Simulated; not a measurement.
## ZrPbO3 (model cell, started as cubic perovskite with Zr in the octahedra): following an unstable mode

Which phase does ZrPbO3 (model cell, started as cubic perovskite with Zr in the octahedra) fall into along its unstable mode, and how much energy does it gain?

Main program and level: unnamed code; DFT LDA, scalar-relativistic, plane waves, PAW; PAW set soft_1.

### 1. Set-up

The structure is cubic, space group Pm-3m (No. 221). Conventional cell: a = 4.108 Å, b = 4.108 Å, c = 4.108 Å, α = 90.00°, β = 90.00°, γ = 90.00°. Nearest to Pb lie 12 O at 2.91 Å. Zr has 6 O at 2.05 Å nearest. Nearest to O lie 2 Zr at 2.05 Å. Farther neighbours and most contacts between anions are not listed.

### 2. Response at finite wavevector

The cell comes from relaxations at this level that are not shown. Stability and thermal properties need the whole zone. Linear response on a 4×4×4 q mesh gives force constants as far as a supercell of that size would, and the tensors from the zone-centre run are typed in so that the long-range dipole term is interpolated apart.

Contents of input.yaml:

```yaml
crystal:
  lattice:
    - [4.108431557, 0.0, 0.0]
    - [0.0, 4.108431557, 0.0]
    - [0.0, 0.0, 4.108431557]
  atoms:
    - { symbol: Pb, position: [0.0, 0.0, 0.0] }
    - { symbol: Zr, position: [0.5, 0.5, 0.5] }
    - { symbol: O, position: [0.5, 0.5, 0.0] }
    - { symbol: O, position: [0.5, 0.0, 0.5] }
    - { symbol: O, position: [0.0, 0.5, 0.5] }
kpoints:
  mp_grid: { grid: [12, 12, 12] }
hamiltonian:
  xc: lda
  pseudopotentials: { kind: paw, paw: { folder: soft_1 }, xc_functional: pbe }
scf:
  occupations: { method: fixed }
output:
  eigenvalues: true
phonons:
  method: dfpt
  qmesh: [4, 4, 4]
  temperatures: { t_max: 1000, t_step: 50 }
  qpath:
    path:
      - [[0.0, 0.0, 0.0], [0.0, 0.5, 0.0], [0.5, 0.5, 0.0], [0.0, 0.0, 0.0], [0.5, 0.5, 0.5], [0.0, 0.5, 0.0]]
      - [[0.5, 0.5, 0.5], [0.5, 0.5, 0.0]]
    npoints: 10
  non_analytic_term:
    high_frequency_dielectric_tensor: [[6.9289, 0.0, 0.0], [0.0, 6.9289, 0.0], [0.0, 0.0, 6.9289]]
    born_effective_charges:
      - { species: Pb, tensor: [[3.9224, 0.0, 0.0], [0.0, 3.9224, 0.0], [0.0, 0.0, 3.9224]] }
      - { species: Zr, tensor: [[5.9156, 0.0, 0.0], [0.0, 5.9156, 0.0], [0.0, 0.0, 5.9156]] }
      - { species: O, tensor: [[-2.4858, 0.0, 0.0], [0.0, -2.4858, 0.0], [0.0, 0.0, -4.8664]] }
      - { species: O, tensor: [[-2.4858, 0.0, 0.0], [0.0, -4.8664, 0.0], [0.0, 0.0, -2.4858]] }
      - { species: O, tensor: [[-4.8664, 0.0, 0.0], [0.0, -2.4858, 0.0], [0.0, 0.0, -2.4858]] }
    source: "zone-centre run at this cell"
```

On the command line:

```
$ dft run input.yaml --threads 4 --pin off --max-ram 16384MiB --backend cpu --events-out ev --progress --plain --runs-dir out
```

Numbers of over 12 decimals in the logs are rounded to 6 here.

The program printed:

```text
Engine: dft, aarch64-unknown-linux-gnu
Pseudopotentials: kind: paw
Pseudopotential: Pb, paw, valence charge 14, recommended cutoff 420 eV (normal), soft_1/Pb.paw
Pseudopotential: Zr, paw, valence charge 12, recommended cutoff 420 eV (normal), soft_1/Zr.paw
Pseudopotential: O, paw, valence charge 6, recommended cutoff 420 eV (normal), soft_1/O.paw
Functional definition: SPW92
  exchange = slater_x
  correlation = pw_c
Crystal: 5 atoms, lattice volume = 69.347 Å³
Basis set: ecut = 420 eV, 1357 PW (Γ), exchange–correlation on 60×60×60 points (8 copies of the dense FFT grid, shifted against one another)
Bands: 27, of which v1, the nominal top of the filled ones, is band 22 counted from 1 (21 counted from 0)
Symmetry: 48 space group operations
k-points: 84 of 1728
Non-local potential: Pb, projectors of the file, l = 0: 2, l = 1: 2, l = 2: 2, l = 3: 1
Non-local potential: Zr, projectors of the file, l = 0: 3, l = 1: 2, l = 2: 2, l = 3: 1
Non-local potential: O, projectors of the file, l = 0: 2, l = 1: 2, l = 2: 1
PAW form: soft (Blöchl's): semilocal exchange-correlation on the pseudo side does not see the compensation charge
PAW frozen core: Pb, regenerated for the run's functional, and the local potential with it (the file was generated under x = pbe(κ = 0.804, μ = 0.219515), c = pbe(β = 0.066725))
PAW frozen core: Zr, regenerated for the run's functional, and the local potential with it (the file was generated under x = pbe(κ = 0.804, μ = 0.219515), c = pbe(β = 0.066725))
PAW frozen core: O, regenerated for the run's functional, and the local potential with it (the file was generated under x = pbe(κ = 0.804, μ = 0.219515), c = pbe(β = 0.066725))
PAW one-centre angular grid: Pb, 590 points (default); XC on 64 Gauss nodes
PAW one-centre angular grid: Zr, 590 points (default); XC on 64 Gauss nodes
PAW one-centre angular grid: O, 110 points (default); XC on 64 Gauss nodes
Initial density: superposition of atomic densities (chi_scale 0.1, normalization cell, long waves kept (reshape's long-wave potential 0.00 eV rms))
Initial wavefunctions: pseudopotential atomic-orbital guess
Functional: x = slater, c = lda
SCF iter   1: F=—  HF=-17353.761290 eV  |F-HF|=—  |Δ(HF+E_count)|=         —  Δρ=5.74e-2  dr2=4.06e0  ethr=3.10e-3  ⟨swp⟩=4.5  Hψ=8355  notcnv=0  defer=205
preconditioner: auto → Resta (q_TF=auto, 2.529 Å⁻¹)  ε∞=4.4  [insulator: Δε(μ)=2.468 eV  Ē_g=15.656 eV  n_scr=18 (ndim 8)  ℏωp=28.9 eV  f_vac=0.000  ε∞_Penn≈4.4]
SCF iter   2: F=—  HF=-17352.718992 eV  |F-HF|=—  |Δ(HF+E_count)|=    1.04e0  Δρ=3.27e-2  dr2=1.18e0  ethr=3.10e-3  ⟨swp⟩=3.2  Hψ=4682  notcnv=0  defer=163
SCF iter   3: F=—  HF=-17352.307646 eV  |F-HF|=—  |Δ(HF+E_count)|=   4.11e-1  Δρ=1.63e-2  dr2=2.03e-1  ethr=2.69e-3  ⟨swp⟩=2.9  Hψ=4128  notcnv=0  defer=196
SCF iter   4: F=—  HF=-17352.259142 eV  |F-HF|=—  |Δ(HF+E_count)|=   4.85e-2  Δρ=4.53e-3  dr2=8.39e-3  ethr=4.62e-4  ⟨swp⟩=2.7  Hψ=3663  notcnv=0  defer=240
SCF iter   5: F=—  HF=-17352.257696 eV  |F-HF|=—  |Δ(HF+E_count)|=   1.45e-3  Δρ=6.90e-4  dr2=4.45e-4  ethr=1.91e-5  ⟨swp⟩=2.1  Hψ=3627  notcnv=0  defer=242
SCF iter   6: F=—  HF=-17352.257645 eV  |F-HF|=—  |Δ(HF+E_count)|=   5.07e-5  Δρ=2.00e-4  dr2=2.91e-5  ethr=1.01e-6  ⟨swp⟩=2.5  Hψ=3489  notcnv=0  defer=239
SCF iter   7: F=—  HF=-17352.257642 eV  |F-HF|=—  |Δ(HF+E_count)|=   3.24e-6  Δρ=4.08e-5  dr2=1.38e-6  ethr=6.61e-8  ⟨swp⟩=2.1  Hψ=3106  notcnv=0  defer=192
SCF iter   8: F=—  HF=-17352.257641 eV  |F-HF|=—  |Δ(HF+E_count)|=   1.31e-6  Δρ=4.37e-6  dr2=1.37e-8  ethr=3.13e-9  ⟨swp⟩=2.0  Hψ=3230  notcnv=0  defer=99
SCF iter   9: F=—  HF=-17352.257641 eV  |F-HF|=—  |Δ(HF+E_count)|=   1.43e-9  Δρ=9.10e-7  dr2=5.37e-10  ethr=3.12e-11  ⟨swp⟩=2.0  Hψ=3606  notcnv=0  defer=99
SCF iter  10: F=—  HF=-17352.257641 eV  |F-HF|=—  |Δ(HF+E_count)|=  1.09e-10  Δρ=1.25e-7  dr2=1.09e-11  ethr=1.22e-12  ⟨swp⟩=1.5  Hψ=2591  notcnv=0  defer=99
SCF iter  11: F=-17352.257641 eV  HF=-17352.257641 eV  |F-HF|=0.00e0  |Δ(HF+E_count)|=  3.64e-12  Δρ=2.11e-8  dr2=2.06e-13  ethr=1.00e-12  ⟨swp⟩=11.6  Hψ=12885  notcnv=0
SCF 1 converged in 11 iterations: F = -17352.257641 eV  dr2 = 2.06e-13
  greatest PAW one-centre occupation: 0.995 electrons in one spin orbital (limit 2), on the Zr atom at site 1 (counted from 0), in its partial waves of l = 0
NSCF: frozen V_eff on 84 k-points
NSCF: frozen V_eff on 343 k-points
DFPT response loops at q = (0, 0, 0) (fractional): preconditioner auto → none (the input reference at scf.mixing.eps_inf says where Resta's filter doesn't serve); β = 0.50; Broyden in place of MSR1
NSCF: frozen V_eff on 1176 k-points
DFPT response loops at q = (0, 0, 0.25) (fractional): preconditioner auto → Resta (q_TF=auto, 2.529 Å⁻¹)  ε∞=5.0 (no band partly filled); β = 1.00, the filter's whole step (`scf.mixing.beta` (0.50) is not read by the response loops at its default; to damp them type it under 1.00, their step now; it binds the ground state too); Broyden in place of MSR1
NSCF: frozen V_eff on 686 k-points
DFPT response loops at q = (0, 0, -0.5) (fractional): mixed as the last ones told, above
NSCF: frozen V_eff on 2016 k-points
DFPT response loops at q = (0, 0.25, 0.25) (fractional): mixed as the last ones told, above
NSCF: frozen V_eff on 1176 k-points
DFPT response loops at q = (0, 0.25, -0.5) (fractional): mixed as the last ones told, above
NSCF: frozen V_eff on 686 k-points
DFPT response loops at q = (0, -0.5, -0.5) (fractional): mixed as the last ones told, above
NSCF: frozen V_eff on 3456 k-points
DFPT response loops at q = (0.25, 0.25, 0.25) (fractional): mixed as the last ones told, above
NSCF: frozen V_eff on 2016 k-points
DFPT response loops at q = (0.25, 0.25, -0.5) (fractional): mixed as the last ones told, above
NSCF: frozen V_eff on 1176 k-points
DFPT response loops at q = (0.25, -0.5, -0.5) (fractional): mixed as the last ones told, above
NSCF: frozen V_eff on 686 k-points
DFPT response loops at q = (-0.5, -0.5, -0.5) (fractional): mixed as the last ones told, above
SCF converged after 11 iterations
Free energy (F): -17352.257641 eV
Harris-Foulkes:  -17352.257641 eV  (|F-HF|=0.00e0)
Internal energy: -17352.257641 eV  (E = F + TS)
E sigma→0 (E₀):  -17352.257641 eV
Fermi energy:    9.786113 eV
--- Per-component energies (eV) ---
  E_band       = -110.516276
  E_kinetic    = 1113.215504
  E_local      = -2391.420308  (includes V_loc(G=0)·N_el)
  E_nonlocal   = 548.242943
  E_hartree    = 855.115358
  E_xc         = -572.310982
  E_vxc        = -596.719399  (∫ρ·V_xc dr)
  E_paw        = -13398.300134  (= ΣΔE_a)
  E_vpaw       = -494.068081  (= ΣTr[D̂ρ^β])
  E_aug_tail   = 0.002343  (compensation charges beyond the density's cutoff)
  E_ewald      = -3507.385905
  E_core_change = 0.583541  (= ΣΔE_core)
  E_smearing   = -0.000000  (= −TS)
  E_closure    = 0.000000  (closes the sum)
  Σ components = -17352.257641   (vs F -17352.257641, Δ=0.00e0)
--- Band table (eV; the first three rows and the last of 84) ---
  k-point 0: bands = [... 18 lower, 8.6921, 9.4279, 9.4279, 9.4279, 13.5092, 13.5092, 13.5092, 16.3548, ... 1 higher]
  k-point 1: bands = [... 18 lower, 8.6745, 9.2114, 9.4125, 9.4125, 13.5120, 13.6604, 13.6604, 15.9185, ... 1 higher]
  k-point 2: bands = [... 18 lower, 8.6271, 8.7801, 9.3865, 9.3865, 13.5198, 14.0505, 14.0505, 15.0317, ... 1 higher]
  k-point 83: bands = [... 18 lower, 6.2055, 9.7360, 9.7360, 9.7360, 15.5405, 15.5405, 15.5405, 17.2421, ... 1 higher]
--- Phonons (Γ-DFPT): 4 representative perturbations + reference (Σ response iterations 13) ---
  ASR residual: 9.928e-6 → 0.000e0 eV/Å²; symmetrization residual: 2.023e-6 eV/Å²
  ASR residual per site (eV/Å²): 3.27e-6 5.32e-6 9.93e-6 9.93e-6 9.93e-6
  Γ frequencies (cm⁻¹): -143.31 -143.31 -143.31 0.00 0.00 0.00 27.72 27.72 27.72 152.58 152.58 152.58 575.33 575.33 575.33
--- Phonons (arbitrary-q DFPT): 10 irreducible q on the 4×4×4 mesh ---
  q = [0.0000, 0.0000, 0.0000] (star 1, of the zone-centre solve; hermiticity 2.35e-7, symmetrization 6.06e-13): -143.31 -143.31 -143.31 -0.00 0.00 0.00 27.72 27.72 27.72 152.58 152.58 152.58 575.33 575.33 575.33
  q = [0.0000, 0.0000, 0.2500] (star 6, 9 solved perturbations in 4536 linear systems a pass and spin channel, the states on 588 of 1728 k-point pairs; hermiticity 1.95e-7, symmetrization 1.62e-13): -104.58 -104.58 28.37 28.37 74.76 87.41 118.29 118.29 157.30 157.30 169.66 348.49 573.40 573.40 747.36
  q = [0.0000, 0.0000, -0.5000] (star 3, 9 solved perturbations in 2646 linear systems a pass and spin channel, the states on 343 of 1728 k-point pairs; hermiticity 1.53e-7, symmetrization 1.46e-13): -58.62 -58.62 35.05 35.05 92.44 114.73 134.49 134.49 190.15 190.15 211.45 381.54 571.01 571.01 773.02
  q = [0.0000, 0.2500, 0.2500] (star 12, 9 solved perturbations in 7686 linear systems a pass and spin channel, the states on 1008 of 1728 k-point pairs; hermiticity 2.09e-7, symmetrization 2.31e-13): -133.35 -79.89 -68.11 18.02 93.59 105.66 145.86 151.67 162.51 217.83 244.61 348.06 571.08 609.63 777.92
  q = [0.0000, 0.2500, -0.5000] (star 12, 15 solved perturbations on 588 of 1728 k-point pairs; hermiticity 1.90e-7, symmetrization 8.51e-15): -134.04 -70.39 -68.25 -41.54 108.87 123.49 155.32 163.90 199.55 245.25 282.56 367.59 568.42 615.44 801.40
  q = [0.0000, -0.5000, -0.5000] (star 3, 9 solved perturbations in 2646 linear systems a pass and spin channel, the states on 343 of 1728 k-point pairs; hermiticity 1.76e-7, symmetrization 7.15e-14): -187.26 -99.48 -99.48 -17.90 116.79 139.01 139.01 207.95 207.95 314.08 314.08 353.40 565.54 629.82 827.51
  q = [0.2500, 0.2500, 0.2500] (star 8, 4 solved perturbations in 4536 linear systems a pass and spin channel, the states on 1728 of 1728 k-point pairs; hermiticity 1.46e-7, symmetrization 2.56e-13): -121.71 -115.78 -115.78 -11.88 -11.88 27.14 215.41 215.41 217.06 247.93 247.93 338.99 605.51 605.51 803.85
  q = [0.2500, 0.2500, -0.5000] (star 12, 9 solved perturbations in 7686 linear systems a pass and spin channel, the states on 1008 of 1728 k-point pairs; hermiticity 2.00e-7, symmetrization 1.27e-13): -143.18 -119.58 -93.44 -55.81 -51.80 40.70 214.85 228.20 258.41 264.61 282.14 350.09 601.43 615.99 823.73
  q = [0.2500, -0.5000, -0.5000] (star 6, 9 solved perturbations in 4536 linear systems a pass and spin channel, the states on 588 of 1728 k-point pairs; hermiticity 1.38e-7, symmetrization 2.99e-13): -190.06 -135.10 -135.10 -40.69 -40.69 -33.80 227.16 263.89 263.89 310.58 310.58 327.97 603.12 624.74 843.51
  q = [-0.5000, -0.5000, -0.5000] (star 1, 4 solved perturbations in 931 linear systems a pass and spin channel, the states on 343 of 1728 k-point pairs; hermiticity 2.07e-8, symmetrization 2.65e-13): -192.97 -192.97 -192.97 -55.14 -55.14 -55.14 296.16 296.16 296.16 302.67 302.67 302.67 619.61 619.61 857.66
  sum rule: each row above includes the acoustic sum rule's correction from the zone centre's row sums; it moved no ω² by more than (0.41 cm⁻¹)²
  mesh force constants: q→R imaginary residual 1.43e-18; ASR residual 9.928e-6 → 0.000e0 eV/Å²; symmetrization residual 2.487e-14 eV/Å²
  interpolated dispersion: 63 rows × 15 modes
  density of states and harmonic sums: on the 16×16×16 q-mesh, interpolated from the force constants of a 4×4×4 supercell (with the dipole–dipole term of supplied tensors)
  largest difference from the sums on the solved wave vectors: F 4.42e-2 eV, S 6.28e-5 and C_V 1.88e-5 eV/K
  zero-point energy: 0.220577 eV/cell   skipped modes (ω ≤ 0): 642, of them read as no rigid motion or as one in doubt: 639 (3.878e0 modes/cell left out, lowest -192.97 cm⁻¹)   left out of the sums: 2.59e-1 of the cell's modes: C_V's classical limit lies that fraction below 3 k_B per atom; for a crystal, a wire or a layer, F and S can be off by more, and a phonons.interpolated_qmesh denser along its periods is the remedy for the sampling
```

Elapsed: 40 min, on 4 threads of Arm Neoverse V1, shared host; peak memory 6.9 GiB; 2.6 h of CPU time.

Numbers from this step:

* gap on the k-mesh: 2.365 eV
* volume per atom: 13.87 Å³
* sum-rule residual before enforcement: 9.93e-6 eV/Å²
* lowest frequency on the path: -193.0 cm⁻¹
* point group: m-3m
* highest frequency on the path or at a solved wavevector: 857.7 cm⁻¹
* highest optical mode at the zone centre (no LO-TO term): 575.3 cm⁻¹
* lowest optical zone-centre mode: -143.3 cm⁻¹
* lowest mode on the q mesh (acoustic modes at Γ apart): -193.0 cm⁻¹

Frequencies (cm⁻¹) solved at each irreducible wavevector; negative means imaginary. Frequencies by wavevector, by row:

```csv
q in reciprocal lattice units,star,mode 1,mode 2,mode 3,mode 4,mode 13,mode 14,mode 15
0 0 0,1,-143.3,-143.3,-143.3,0,575.3,575.3,575.3
0 0 0.25,6,-104.6,-104.6,28.4,28.4,573.4,573.4,747.4
0 0 -0.5,3,-58.6,-58.6,35,35,571,571,773
0 0.25 0.25,12,-133.3,-79.9,-68.1,18,571.1,609.6,777.9
0 0.25 -0.5,12,-134,-70.4,-68.2,-41.5,568.4,615.4,801.4
0 -0.5 -0.5,3,-187.3,-99.5,-99.5,-17.9,565.5,629.8,827.5
0.25 0.25 0.25,8,-121.7,-115.8,-115.8,-11.9,605.5,605.5,803.9
0.25 0.25 -0.5,12,-143.2,-119.6,-93.4,-55.8,601.4,616,823.7
0.25 -0.5 -0.5,6,-190.1,-135.1,-135.1,-40.7,603.1,624.7,843.5
-0.5 -0.5 -0.5,1,-193,-193,-193,-55.1,619.6,619.6,857.7
```

Interpolated from a 4×4×4 q mesh, with the LO-TO term (at Γ the limit along the path; where Γ stands inside the path, tables give the limit on arrival). The phonon branches at the labelled points (cm⁻¹):

```csv
point,branch 1,branch 2,branch 3,branch 4,branch 12,branch 13,branch 14,branch 15
Γ,-143,-143,0,0,320,575,575,708
halfway,-105,-105,28,28,348,573,573,747
X,-59,-59,35,35,382,571,571,773
halfway,-134,-70,-68,-42,368,568,615,801
M,-187,-100,-100,-18,353,566,630,828
halfway,-133,-80,-68,18,348,571,610,778
Γ,-143,-143,0,0,320,575,575,708
halfway,-122,-116,-116,-12,339,606,606,804
R,-193,-193,-193,-55,303,620,620,858
halfway,-143,-120,-93,-56,350,601,616,824
X,-59,-59,35,35,382,571,571,773
jump to R,-193,-193,-193,-55,303,620,620,858
halfway,-190,-135,-135,-41,328,603,625,844
M,-187,-100,-100,-18,353,566,630,828
```

Symmetry leaves 10 wavevectors to solve. The lowest mode among them, the acoustic zeros apart, lies at q = (-0.5, -0.5, -0.5) and is imaginary, 193.0i cm⁻¹, so the energy falls along it.

### 3. The mode frozen in, largest atomic shift 0 Å

The mode followed lies at q = (0.25, -0.5, -0.5) with frequency 190.1i cm⁻¹, one of the unstable modes though not the softest. At small amplitude the distorted cell has space group no. 140 by a symmetry search on the positions. The undistorted cell that holds it gives the zero of energy on the same k mesh.

System of this step: ZrPbO3 (model cell, started as cubic perovskite with Zr in the octahedra). It takes space group Pm-3m (No. 221, cubic). Conventional cell: a = 4.108 Å, b = 4.108 Å, c = 4.108 Å, α = 90.00°, β = 90.00°, γ = 90.00°. Nearest to Pb lie 12 O at 2.91 Å. Nearest to Zr lie 6 O at 2.05 Å. O has 2 Zr at 2.05 Å nearest. Nearest to O lie 2 Zr at 2.05 Å. Farther neighbours and most contacts between anions are not listed.

Contents of input.yaml:

```yaml
crystal:
  lattice:
    - [0.0, -4.108431557, -4.108431557]
    - [0.0, -4.108431557, 4.108431557]
    - [-8.216863114, -4.108431557, 0.0]
  atoms:
    - { symbol: Pb, position: [0.75, 0.75, 0.5] }
    - { symbol: Pb, position: [0.25, 0.25, 0.5] }
    - { symbol: Pb, position: [0.5, 0.5, 0.0] }
    - { symbol: Pb, position: [0.0, 0.0, 0.0] }
    - { symbol: Zr, position: [0.375, 0.875, 0.25] }
    - { symbol: Zr, position: [0.875, 0.375, 0.25] }
    - { symbol: Zr, position: [0.125, 0.625, 0.75] }
    - { symbol: Zr, position: [0.625, 0.125, 0.75] }
    - { symbol: O, position: [0.625, 0.625, 0.25] }
    - { symbol: O, position: [0.125, 0.125, 0.25] }
    - { symbol: O, position: [0.375, 0.375, 0.75] }
    - { symbol: O, position: [0.875, 0.875, 0.75] }
    - { symbol: O, position: [0.625, 0.125, 0.25] }
    - { symbol: O, position: [0.125, 0.625, 0.25] }
    - { symbol: O, position: [0.375, 0.875, 0.75] }
    - { symbol: O, position: [0.875, 0.375, 0.75] }
    - { symbol: O, position: [0.25, 0.75, 0.5] }
    - { symbol: O, position: [0.75, 0.25, 0.5] }
    - { symbol: O, position: [0.0, 0.5, 0.0] }
    - { symbol: O, position: [0.5, 0.0, 0.0] }
kpoints:
  mp_grid: { grid: [6, 6, 6] }
hamiltonian:
  xc: lda
  pseudopotentials: { kind: paw, paw: { folder: soft_1 }, xc_functional: pbe }
scf:
  occupations: { method: gaussian, width: 0.02 }
output:
  forces: true
  stress: true
  eigenvalues: true
```

The program printed:

```text
[...]
Crystal: 20 atoms, lattice volume = 277.388 Å³
Basis set: ecut = 420 eV, 5419 PW (Γ)
Bands: 108, of which v1, the nominal top of the filled ones, is band 88 counted from 1 (87 counted from 0)
Symmetry: 64 space group operations
[...]
k-points: 30 of 216
[...]
k-point 0: bands = [... 84 lower, 9.4279, 9.7503, 9.7503, 9.7861, 12.1515, 13.5092, 13.5092, 13.5092, ... 10 higher]
  k-point 1: bands = [... 84 lower, 9.5095, 9.5617, 9.7433, 9.7577, 12.4582, 13.5120, 13.5495, 13.6604, ... 10 higher]
  k-point 2: bands = [... 84 lower, 9.6831, 9.6831, 9.7379, 9.7629, 13.1728, 13.5198, 13.5414, 14.0505, ... 10 higher]
  k-point 29: bands = [... 84 lower, 9.4984, 9.5402, 9.7060, 9.7076, 12.3257, 12.7540, 13.7084, 13.7859, ... 10 higher]
[key lines of the parts left out:]
SCF converged after 8 iterations
Free energy (F): -69409.030094 eV
Fermi energy:    10.968786 eV
P = ⅓ Tr σ = -0.0027 GPa (-0.027 kbar)
```

Run time: 19 s. Hardware: 4 threads; peak memory 1.3 GiB.

This step gave:

```yaml
pressure: -0.002679 GPa
energy_from_the_undistorted_cell: 0 meV/atom
```

At this level the gap is 2.37 eV on the k-mesh of the self-consistent run, which can miss the band edges.

(Continued in part 2 of 2.)

[Logs are printed without paths, hosts, clocks, repeated set-up lines and the standing remarks that a program may print on its own settings, such as how far it seeks lower states.]

[Hosts, paths, dates, database ids (printed as entryN), source tags and the programs' standing remarks are cut or masked in the printed files.]
